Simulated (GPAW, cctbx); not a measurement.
## VPt3: what bonding does to one electron reflection, worked out

VPt3, Pm-3m (no. 221), a = 3.9179 Å, b = 3.9179 Å, c = 3.9179 Å, α = 90.00°, β = 90.00°, γ = 90.00°.

| atom | mult. | x | y | z |
| --- | --- | --- | --- | --- |
| Pt1 | 3 | 0 | 1/2 | 1/2 |
| V1 | 1 | 0 | 0 | 0 |

The structure was built from the Cu3Au structure type, with a starting volume within about 10 % of a database entry's, and then relaxed; it need not be the stable form.

A DFT run (GPAW, PBE, 450 eV, 6×6×6 k-points, Fermi–Dirac width 0.1 eV, spin-polarised) gives the static X-ray structure factor of 010 as 52.401 e for the conventional cell; superposed free atoms give 52.579 e. **Problem.** Find the Fourier component V of the crystal potential and the two-beam extinction distance at 80 kV in both cases.

## Step 1: Geometry

The cell volume is Ω = 60.14 Å³ and d(010) = 3.9179 Å, so g = 1/d = 0.2552 Å⁻¹.

## Step 2: The nuclei

Electrons feel nuclei as well as electrons, so the nuclear charges are summed with the same phases.

Phase sums Σ exp(2πi h·x), turned so that the total is real and positive: Pt +1.000, V -1.000. Then F_Z = 78 × (+1.000) + 23 × (-1.000) = 55.00 e. The electron term has the same sign for this reflection.

## Step 3: Mott–Bethe

Poisson's equation, term by term, gives V = (e/4πε₀)(F_Z − F)/(πΩg²), with e/4πε₀ = 14.3996 V Å.

The prefactor is 14.3996 × 3.9179²/(π × 60.14) = 1.16990 V per electron. Free atoms: (55.00 − 52.579) × 1.16990 = 2.832 V. Crystal: (55.00 − 52.401) × 1.16990 = 3.041 V. F changes by -0.34 % and V by +7.4 %: the same 0.18 e is measured against F_Z − F = 2.4 e in place of F = 52.6 e.

## Step 4: Extinction distance

In the two-beam case ξ = 1/(λU) with U = 2γm₀eV/h², that is ξ = 150.41 V Å²/(γλV).

At 80 kV, λ = 0.04176 Å and γ = 1.1566. Free atoms: ξ = 1100 Å. Crystal: ξ = 1024 Å. The thickness fringes go as sin²(πt/ξ), so the two patterns slip by a quarter of a period when t|1/ξ₁ − 1/ξ₀| = 1/4, at t ≈ 374 nm. Thermal motion, absorption and many-beam coupling, left out here, change a real pattern.

## Step 5: Answer

V(010) is 3.04 V against 2.83 V, and ξ is 1024 against 1100 Å. Limits: static atoms, two beams; a ferromagnetic start is the only order tried, and the real ground state may be antiferromagnetic or insulating.

Wall times of the underlying runs (VPt3), on shared hosts:

| program | run | level | atoms | k-mesh | cutoff | hardware | wall time |
| --- | --- | --- | --- | --- | --- | --- | --- |
| GPAW | relaxation | PBE, spin-polarised | 4 | 5×5×5 | 570 eV | 4 MPI ranks of Arm Neoverse N1 | 81 s |
| GPAW | SCF and density | PBE, spin-polarised | 4 | 6×6×6 | 450 eV | 4 MPI ranks of Arm Neoverse N1 | 30 s |
| cctbx | structure factors | – | – | – | – | 1 thread of Arm Neoverse N1 | 0.44 s |

Each time is that of one step. Some steps read the files of earlier runs, which need not all be listed here.
